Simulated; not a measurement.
# Binding across the interface in h-BN/Zr2CO2 MXene heterobilayer (59 atoms)

How much energy holds the two parts of h-BN/Zr2CO2 MXene heterobilayer (59 atoms) together, and how does it fall off with distance?

Calculated with an electronic-structure code; Kohn-Sham DFT, PBE+D3(BJ), PAW (set soft_2), plane waves.

## Step 1: The starting structure

The cell holds 59 atoms: 12 B, 12 N, 7 C, 14 Zr and 14 O. Its edges and angles: a = 8.716 Å, b = 8.716 Å, c = 21.680 Å, α = 90.0°, β = 90.0°, γ = 120.0°. It derives from BN and Zr2CO2. 12 cells of h-BN (a = 2.504 Å, strained +0.48 %) and 7 cells of Zr2CO2 MXene (a = 3.31 Å, -0.48 %) on one hexagonal cell, twist 10.89 deg; facing planes 3.08 Å apart; 14 Å of vacuum; displaced by a Gaussian of 0.01 Å. Regions: layer 1, 24 atoms (12 B and 12 N); layer 2, 35 atoms (7 C, 14 Zr and 14 O). Vacuum lies along c.

As a file:

```xyz
59
Lattice="8.7158 0.0000 0.0000 -4.3579 7.5481 0.0000 0.0000 0.0000 21.6800" Properties=species:S:1:pos:R:3
B    -1.4466    5.0303    7.0026
N    -0.7315    3.7753    7.0204
B     2.8984    0.0051    6.9998
N    -0.7318    6.2758    6.9829
B     0.7306    1.2665    7.0087
N    -2.9036    7.5403    6.9898
B     0.7367    3.7734    7.0100
N     1.4645    2.5129    6.9964
B     0.7318    6.2718    7.0089
N     1.4542    5.0366    6.9964
B     2.8904    2.5218    6.9974
N     3.6215    1.2746    6.9872
B     2.8991    5.0395    7.0050
N     3.6354    3.7784    6.9833
B     2.9123    7.5473    7.0052
N     3.6543    6.3027    6.9951
B     5.0872    1.2508    6.9992
N     5.8299    0.0029    7.0007
B     5.0619    3.7930    7.0011
N     5.8280    2.4918    7.0016
B     5.0752    6.3006    6.9920
N    -2.8984    5.0276    6.9914
B    -1.4547    2.5274    7.0085
N    -0.7213    1.2759    7.0013
C     3.8393    6.6511   12.3871
Zr    0.1040    0.8969   13.7464
Zr   -3.0289    7.0115   11.0113
O    -3.0114    6.9914   14.6862
O     0.1011    0.8888   10.0773
C    -1.1421    2.3338   12.3669
Zr   -0.5443    4.1477   13.7419
Zr    0.7239    2.6840   11.0052
O     0.7238    2.7006   14.6717
O    -0.5134    4.1441   10.0795
C    -1.7775    5.5873   12.3613
Zr   -1.1505    7.3681   13.7482
Zr    0.0994    5.9396   11.0286
O     0.0983    5.9391   14.6886
O    -1.1320    7.3814   10.0899
C     1.9769    1.2361   12.3643
Zr    2.5951    3.0578   13.7410
Zr    3.8307    1.6079   11.0065
O     3.8329    1.6274   14.6659
O     2.5870    3.0574   10.0684
C     1.3325    4.4988   12.3708
Zr    1.9581    6.3017   13.7505
Zr    3.2245    4.8428   11.0004
O     3.2003    4.8395   14.6951
O     1.9570    6.2779   10.0851
C     5.0712    0.1854   12.3749
Zr    5.6870    1.9707   13.7462
Zr    6.9475    0.5348   11.0015
O     6.9378    0.5442   14.6644
O     5.7154    1.9641   10.0758
C     4.4449    3.3988   12.3775
Zr    5.0533    5.2142   13.7501
Zr    6.3027    3.7794   11.0150
O     6.3053    3.7787   14.6728
O     5.1027    5.2205   10.0797
```

## Step 2: Single point at the start

A single point comes first, to see the forces before anything moves.

The input, input.yaml:

```yaml
crystal:
  lattice:
    - [8.7158, 0.0, 0.0]
    - [-4.3579, 7.5481, 0.0]
    - [0.0, 0.0, 21.68]
  atoms:
    - { symbol: B, position: [0.16724, 0.66643, 0.323] }
    - { symbol: "N", position: [0.16616, 0.50017, 0.32382] }
    - { symbol: B, position: [0.33288, 0.00068, 0.32287] }
    - { symbol: "N", position: [0.33176, 0.83144, 0.32209] }
    - { symbol: B, position: [0.16772, 0.16779, 0.32328] }
    - { symbol: "N", position: [0.16634, 0.99897, 0.32241] }
    - { symbol: B, position: [0.33448, 0.49992, 0.32334] }
    - { symbol: "N", position: [0.33449, 0.33292, 0.32271] }
    - { symbol: B, position: [0.49942, 0.83091, 0.32329] }
    - { symbol: "N", position: [0.50048, 0.66727, 0.32271] }
    - { symbol: B, position: [0.49868, 0.3341, 0.32276] }
    - { symbol: "N", position: [0.49994, 0.16886, 0.32229] }
    - { symbol: B, position: [0.66645, 0.66765, 0.32311] }
    - { symbol: "N", position: [0.66739, 0.50057, 0.32211] }
    - { symbol: B, position: [0.83409, 0.9999, 0.32312] }
    - { symbol: "N", position: [0.83677, 0.835, 0.32265] }
    - { symbol: B, position: [0.66653, 0.16571, 0.32284] }
    - { symbol: "N", position: [0.66908, 0.00038, 0.32291] }
    - { symbol: B, position: [0.83203, 0.50251, 0.32293] }
    - { symbol: "N", position: [0.83373, 0.33012, 0.32295] }
    - { symbol: B, position: [0.99966, 0.83473, 0.32251] }
    - { symbol: "N", position: [0.00049, 0.66608, 0.32248] }
    - { symbol: B, position: [0.00052, 0.33484, 0.32327] }
    - { symbol: "N", position: [0.00176, 0.16904, 0.32294] }
    - { symbol: C, position: [0.88108, 0.88116, 0.57136] }
    - { symbol: Zr, position: [0.07134, 0.11882, 0.63406] }
    - { symbol: Zr, position: [0.11694, 0.92891, 0.5079] }
    - { symbol: O, position: [0.11762, 0.92625, 0.67741] }
    - { symbol: O, position: [0.07047, 0.11775, 0.46482] }
    - { symbol: C, position: [0.02356, 0.30919, 0.57043] }
    - { symbol: Zr, position: [0.2123, 0.5495, 0.63385] }
    - { symbol: Zr, position: [0.26085, 0.35559, 0.50762] }
    - { symbol: O, position: [0.26194, 0.35779, 0.67674] }
    - { symbol: O, position: [0.2156, 0.54902, 0.46492] }
    - { symbol: C, position: [0.16617, 0.74023, 0.57017] }
    - { symbol: Zr, position: [0.35607, 0.97615, 0.63414] }
    - { symbol: Zr, position: [0.40485, 0.7869, 0.5087] }
    - { symbol: O, position: [0.4047, 0.78684, 0.67752] }
    - { symbol: O, position: [0.35908, 0.97792, 0.4654] }
    - { symbol: C, position: [0.3087, 0.16376, 0.57031] }
    - { symbol: Zr, position: [0.5003, 0.40511, 0.63381] }
    - { symbol: Zr, position: [0.54602, 0.21302, 0.50768] }
    - { symbol: O, position: [0.54757, 0.21561, 0.67647] }
    - { symbol: O, position: [0.49934, 0.40505, 0.46441] }
    - { symbol: C, position: [0.45089, 0.59602, 0.57061] }
    - { symbol: Zr, position: [0.6421, 0.83487, 0.63425] }
    - { symbol: Zr, position: [0.69076, 0.64159, 0.5074] }
    - { symbol: O, position: [0.68776, 0.64115, 0.67782] }
    - { symbol: O, position: [0.64039, 0.83172, 0.46518] }
    - { symbol: C, position: [0.59412, 0.02456, 0.5708] }
    - { symbol: Zr, position: [0.78304, 0.26109, 0.63405] }
    - { symbol: Zr, position: [0.83254, 0.07085, 0.50745] }
    - { symbol: O, position: [0.83205, 0.0721, 0.6764] }
    - { symbol: O, position: [0.78586, 0.26021, 0.46475] }
    - { symbol: C, position: [0.73512, 0.45028, 0.57092] }
    - { symbol: Zr, position: [0.92518, 0.69079, 0.63423] }
    - { symbol: Zr, position: [0.97349, 0.50071, 0.50807] }
    - { symbol: O, position: [0.97374, 0.50061, 0.67679] }
    - { symbol: O, position: [0.93127, 0.69163, 0.46493] }
kpoints:
  mp_grid: { grid: [3, 3, 1] }
hamiltonian:
  xc: pbe
  dispersion: d3bj
scf:
  occupations: { method: fermi_dirac, width: 0.05 }
output:
  forces: true
```

On the command line:

```sh
> dft run input.yaml --threads 4 --pin off --max-ram 15872MiB --backend cpu --events-out ev --progress --plain --runs-dir out
```

Numbers of over 12 decimals in the logs are rounded to 6 here.

Output:

```text
Engine: dft, aarch64-unknown-linux-gnu
Pseudopotentials: kind: paw
Pseudopotential: B, paw, valence charge 3, recommended cutoff 420 eV (normal), B.paw
Pseudopotential: N, paw, valence charge 5, recommended cutoff 420 eV (normal), N.paw
Pseudopotential: C, paw, valence charge 4, recommended cutoff 420 eV (normal), C.paw
Pseudopotential: Zr, paw, valence charge 12, recommended cutoff 420 eV (normal), Zr.paw
Pseudopotential: O, paw, valence charge 6, recommended cutoff 420 eV (normal), O.paw
[... 5 lines on functional and potentials left out ...]
Crystal: 59 atoms, lattice volume = 1426.278 Å³
Basis set: ecut = 420 eV, 27919 PW (Γ), exchange–correlation on 120×120×300 points (8 copies of the dense FFT grid, shifted against one another)
Bands: 247, of which v1, the nominal top of the filled ones, is band 188 counted from 1 (187 counted from 0)
Symmetry: 1 space group operations
Space group: P1 (ITA 1), of the structure as read, at distance tolerance 1.1e-4 Å
k-points: 5 of 9 (time reversal used)
[... 11 lines on functional and potentials left out ...]
Initial density: superposition of atomic densities (neutral atoms: chi_scale 0, normalization atom), corrected by the library's trained network
Initial wavefunctions: pseudopotential atomic-orbital guess
Functional: x = pbe(κ = 0.804, μ = 0.219515), c = pbe(β = 0.066725)
SCF iter   1: F=—  HF=-74836.849702 eV  |F-HF|=—  |Δ(HF+E_count)|=         —  Δρ=3.70e-3  dr2=3.89e-1  ethr=1.77e-3  ⟨swp⟩=8.0  Hψ=5852  notcnv=0  defer=55
preconditioner: auto → Resta (q_TF=auto, 2.185 Å⁻¹)  ε∞=3.2  [insulator: Δε(μ)=1.165 eV  Ē_g=10.836 eV  σ=0.050 eV  W_gap=1.00  n_scr=212 (ndim 8)  ℏωp=16.0 eV  f_vac=0.510  D(μ)=0.00/eV (n_scr^D=0)  ε∞_Penn≈3.2  vacuum switching on, ρ_ref=8.5e-3 e/Å³]
SCF iter   2: F=—  HF=-74836.798919 eV  |F-HF|=—  |Δ(HF+E_count)|=   5.08e-2  Δρ=1.88e-3  dr2=1.05e-1  ethr=1.03e-4  ⟨swp⟩=2.0  Hψ=2016  notcnv=0  defer=233
SCF iter   3: F=—  HF=-74836.788062 eV  |F-HF|=—  |Δ(HF+E_count)|=   1.09e-2  Δρ=1.12e-3  dr2=4.00e-2  ethr=2.80e-5  ⟨swp⟩=2.0  Hψ=1566  notcnv=0  defer=88
automatic band count: iteration 3 solves 218 bands in place of 247: the levels show a gap, and the empty bands left out lie too high to hold charge; the band table lists the bands solved (type scf.n_extra_bands for more)
SCF iter   4: F=—  HF=-74836.785196 eV  |F-HF|=—  |Δ(HF+E_count)|=   2.87e-3  Δρ=7.76e-4  dr2=1.39e-2  ethr=1.06e-5  ⟨swp⟩=2.0  Hψ=1454  notcnv=0  defer=88
SCF iter   5: F=—  HF=-74836.783122 eV  |F-HF|=—  |Δ(HF+E_count)|=   2.07e-3  Δρ=1.86e-4  dr2=1.03e-3  ethr=3.70e-6  ⟨swp⟩=2.0  Hψ=1793  notcnv=0  defer=88
SCF iter   6: F=—  HF=-74836.782920 eV  |F-HF|=—  |Δ(HF+E_count)|=   2.02e-4  Δρ=1.72e-4  dr2=5.13e-4  ethr=2.74e-7  ⟨swp⟩=2.0  Hψ=1661  notcnv=0  defer=88
SCF iter   7: F=—  HF=-74836.782845 eV  |F-HF|=—  |Δ(HF+E_count)|=   7.49e-5  Δρ=4.06e-5  dr2=2.43e-5  ethr=1.36e-7  ⟨swp⟩=2.0  Hψ=1661  notcnv=0  defer=88
SCF iter   8: F=—  HF=-74836.783663 eV  |F-HF|=—  |Δ(HF+E_count)|=   8.18e-4  Δρ=1.42e-5  dr2=3.65e-6  ethr=6.47e-9  ⟨swp⟩=2.0  Hψ=1653  notcnv=0  defer=88
SCF iter   9: F=—  HF=-74836.783663 eV  |F-HF|=—  |Δ(HF+E_count)|=   4.55e-7  Δρ=6.11e-6  dr2=5.06e-7  ethr=9.70e-10  ⟨swp⟩=2.0  Hψ=1660  notcnv=0  defer=88
SCF iter  10: F=-74836.783664 eV  HF=-74836.783663 eV  |F-HF|=3.42e-7  |Δ(HF+E_count)|=   4.88e-7  Δρ=2.11e-6  dr2=4.91e-8  ethr=2.66e-11  ⟨swp⟩=5.0  Hψ=3761  notcnv=0
SCF 1 converged in 10 iterations: F = -74836.783664 eV  dr2 = 4.91e-8
  greatest PAW one-centre occupation: 0.995 electrons in one spin orbital (limit 2), on the Zr atom at site 26 (counted from 0), in its partial waves of l = 0
SCF converged after 10 iterations
Free energy (F): -74836.783664 eV
Harris-Foulkes:  -74836.783663 eV  (|F-HF|=3.42e-7)
Internal energy: -74836.783650 eV  (E = F + TS)
E sigma→0 (E₀):  -74836.783657 eV
Entropy (-TS):   -0.000014 eV (-0.000 meV/atom)
Fermi energy:    2.213567 eV
--- Per-component energies (eV) ---
  E_band       = -4719.634600
  E_kinetic    = 9961.423269
  E_local      = -239557.855751  (includes V_loc(G=0)·N_el)
  E_nonlocal   = 2621.583125
  E_hartree    = 114993.498461
  E_xc         = -4764.519715
  E_vxc        = -5813.211832  (∫ρ·V_xc dr)
  E_paw        = -46724.953898  (= ΣΔE_a)
  E_vpaw       = -1918.590189  (= ΣTr[D̂ρ^β])
  E_aug_tail   = 0.035906  (compensation charges beyond the density's cutoff)
  E_ewald      = 88644.813583
  E_disp       = -10.808630  (pairwise vdW)
  E_smearing   = -0.000014  (= −TS)
  E_closure    = 0.000000  (closes the sum)
  Σ components = -74836.783664   (vs F -74836.783664, Δ=0.00e0)
--- Forces (eV/Å), atoms counted from 1 ---
  atom   1  B     -0.39737601    -0.22756691    -0.05758437
  atom   2  N      0.82393156     0.07829966    -0.14823748
  atom   3  B      0.42148693    -0.27499606    -0.12378328
  atom   4  N      0.57111525     0.87093400     0.19941894
  atom   5  B     -0.18581011    -0.44647812    -0.13915089
  atom   6  N     -0.17123100     0.70809193     0.16736613
  atom   7  B     -0.63935380    -0.09246356    -0.06403283
  atom   8  N     -0.74549538     0.42651068     0.13350674
  atom   9  B     -0.31984108     1.09917060    -0.20073744
  atom  10  N      0.20643175    -0.52019338     0.15851548
  atom  11  B      0.96109933     0.06035164    -0.06844022
  atom  12  N      0.36623966    -0.70494541     0.17018414
  atom  13  B      0.71189448     0.11823284    -0.20700223
  atom  14  N     -0.93868100     0.26490772     0.18709459
[...]
atom  58  O      0.09012172    -0.02374619    -0.09620627
  atom  59  O     -0.34026981    -0.13139496     0.04426687
  max |Σ_I F_I| component: 3.09e-4 eV/Å
```

Run time: 65 s. Hardware: 4 threads of Arm Neoverse V1, shared host; peak memory 6.1 GiB; 4.3 min of CPU time.

In the SCF lines HF is the Harris–Foulkes energy and dr2 the Hartree energy of the density residual, in eV; the loop may stop once dr2 is under the threshold and the program's other checks hold. Hψ counts applications of the Hamiltonian.

The r.m.s. force at the start is 0.43 eV/Å.

## Step 3: Relaxation

The atoms are relaxed in the fixed cell, aiming at the force tolerance of the input.

The input, input.yaml:

```yaml
crystal:
  lattice:
    - [8.7158, 0.0, 0.0]
    - [-4.3579, 7.5481, 0.0]
    - [0.0, 0.0, 21.68]
  atoms:
    [... the 59 atom lines of step 2 ...]
kpoints:
  mp_grid: { grid: [3, 3, 1] }
hamiltonian:
  xc: pbe
  dispersion: d3bj
scf:
  occupations: { method: fermi_dirac, width: 0.05 }
output:
  forces: true
relax:
  f_tol: 0.05
  max_steps: 120
```

Output:

```text
[...]
Crystal: 59 atoms, lattice volume = 1426.278 Å³
Basis set: ecut = 420 eV, 27919 PW (Γ), exchange–correlation on 120×120×300 points (8 copies of the dense FFT grid, shifted against one another)
Bands: 247, of which v1, the nominal top of the filled ones, is band 188 counted from 1 (187 counted from 0)
Symmetry: 1 space group operations
[...]
k-points: 5 of 9 (time reversal used)
[...]
SCF iter   1: F=—  HF=-74836.849699 eV  |F-HF|=—  |Δ(HF+E_count)|=         —  Δρ=3.70e-3  dr2=3.89e-1  ethr=1.77e-3  ⟨swp⟩=8.0  Hψ=5852  notcnv=0  defer=55
[...]
SCF iter   6: F=—  HF=-74836.783708 eV  |F-HF|=—  |Δ(HF+E_count)|=   2.15e-4  Δρ=1.66e-4  dr2=4.74e-4  ethr=2.71e-7  ⟨swp⟩=2.0  Hψ=1661  notcnv=0  defer=233
SCF iter   7: F=-74836.783656 eV  HF=-74836.783641 eV  |F-HF|=1.51e-5  |Δ(HF+E_count)|=   6.66e-5  Δρ=4.07e-5  dr2=2.52e-5  ethr=1.66e-8  ⟨swp⟩=3.0  Hψ=4719  notcnv=0
SCF 1 converged in 7 iterations: F = -74836.783656 eV  dr2 = 2.52e-5
[...]
relax step   1: F+E_penalty+E_count = -74836.78365618 eV  Δ(F+E_penalty+E_count) = +0.000e0 eV  max|allowed force component| = 1.543e0 eV/Å  Δτ_max = 0.0000 Å  (7 SCF iters, dr2 threshold 6.25e-5 eV, accepted)
[...]
relax step   2: F+E_penalty+E_count = -74836.43062008 eV  Δ(F+E_penalty+E_count) = +3.530e-1 eV  max|allowed force component| = 1.292e0 eV/Å  Δτ_max = 0.1207 Å  (7 SCF iters, dr2 threshold 1.00e-4 eV, rejected (line search))
[...]
relax step   3: F+E_penalty+E_count = -74837.12509668 eV  Δ(F+E_penalty+E_count) = -3.414e-1 eV  max|allowed force component| = 3.246e-1 eV/Å  Δτ_max = 0.0604 Å  (10 SCF iters, accepted)
relax step   4: F+E_penalty+E_count = -74837.13661085 eV  Δ(F+E_penalty+E_count) = -1.151e-2 eV  max|allowed force component| = 6.332e-2 eV/Å  Δτ_max = 0.0632 Å  (8 SCF iters, dr2 threshold 6.59e-6 eV, accepted)
[...]
relax step   5: F+E_penalty+E_count = -74837.14393922 eV  Δ(F+E_penalty+E_count) = -7.328e-3 eV  max|allowed force component| = 9.374e-3 eV/Å  Δτ_max = 0.0284 Å  (9 SCF iters, accepted)
SCF converged after 9 iterations
Free energy (F): -74837.143939 eV
[...]
Internal energy: -74837.143917 eV  (E = F + TS)
E sigma→0 (E₀):  -74837.143928 eV
Entropy (-TS):   -0.000023 eV (-0.000 meV/atom)
Fermi energy:    2.413475 eV
[...]
Σ components = -74837.143939   (vs F -74837.143939, Δ=0.00e0)
--- Forces (eV/Å), atoms counted from 1 ---
  atom   1  B      0.00005941     0.00046166     0.00504187
  atom   2  N     -0.00084975    -0.00087073     0.00220226
  atom   3  B      0.00019438    -0.00102594     0.00455450
  atom   4  N     -0.00000056     0.00094097     0.00416762
[...]
atom  59  O      0.00184852    -0.00074102    -0.00455722
  max |Σ_I F_I| component: 1.00e-3 eV/Å
--- Relaxed structure (5 steps of the walk, 4 accepted, 0 SCFs on fresh bases) ---
  F+E_penalty+E_count = -74837.14393922 eV   max|allowed force component| = 9.374e-3 eV/Å
  atoms:
    - { symbol: B, position: [0.167191, 0.666925, 0.320554] }
    - { symbol: N, position: [0.167049, 0.500290, 0.319355] }
    - { symbol: B, position: [0.333903, 0.000320201, 0.323805] }
    - { symbol: N, position: [0.333898, 0.833621, 0.322347] }
[...]
- { symbol: O, position: [0.927517, 0.690351, 0.464920] }
```

Run time: 5.1 min. Hardware: 4 threads; peak memory 6.1 GiB; 20 min of CPU time.

The relaxation converged after 5 steps, 0.360 eV below its start, with a largest force component of 0.0094 eV/Å.

[end of part 1 of 3]

[Logs are printed without paths, hosts, clocks, repeated set-up lines and the standing remarks that a program may print on its own settings, such as how far it seeks lower states.]

[Hosts, paths, dates, database ids (printed as entryN), source tags and the programs' standing remarks are cut or masked in the printed files.]
